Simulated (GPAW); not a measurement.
```xyz
7
Lattice="3.012 0.000 0.000 -1.506 2.608 0.000 0.000 0.000 25.039" Properties=species:S:1:pos:R:3 subject="ZrSi2N4 monolayer: simulated STM images" method="GPAW, PAW setups; slab in vacuum (and 1 further level or step)" program="GPAW 26.7.0" settings_of_one_run="mode pw, cutoff 500 eV, PBE, k mesh (12, 12), fermi-dirac smearing, smearing width 0.05 eV, nbands 200, dipole on, probe 6.8 Å, height 3.5 Å, vac 9 Å, STM (-0.5, 0.5) V" cost="2 runs, 32 min in all on 1 thread of Intel Xeon Platinum 8259CL at 2.50GHz (Skylake/Cascade Lake), shared host (the runs of this entry)" notes="The layer’s cell and atoms come from the relaxation; spin-orbit coupling and temperature are left out." work_function_upper_and_lower_face_fermi_level_placed_in_the_gap_by_the_smearing="5.701 and 5.709 eV" ionisation_energy_from_the_upper_face_highest_filled_level_on_the_mesh="6.26 eV" electron_affinity_from_the_upper_face_lowest_empty_kohn_sham_level_on_the_mesh="5.01 eV" dipole_along_the_normal="3.3e-4 e Å"
N     0.000    0.000    9.000
Si    0.000    1.739    9.495
N     0.000    1.739   11.247
Zr    0.000    0.000   12.519
N     0.000    1.739   13.791
Si    0.000    1.739   15.543
N     0.000    0.000   16.039
```

[Logs are printed without paths, hosts, clocks, repeated set-up lines and the standing remarks that a program may print on its own settings, such as how far it seeks lower states.]

[Hosts, paths, dates, database ids (printed as entryN), source tags and the programs' standing remarks are cut or masked in the printed files.]
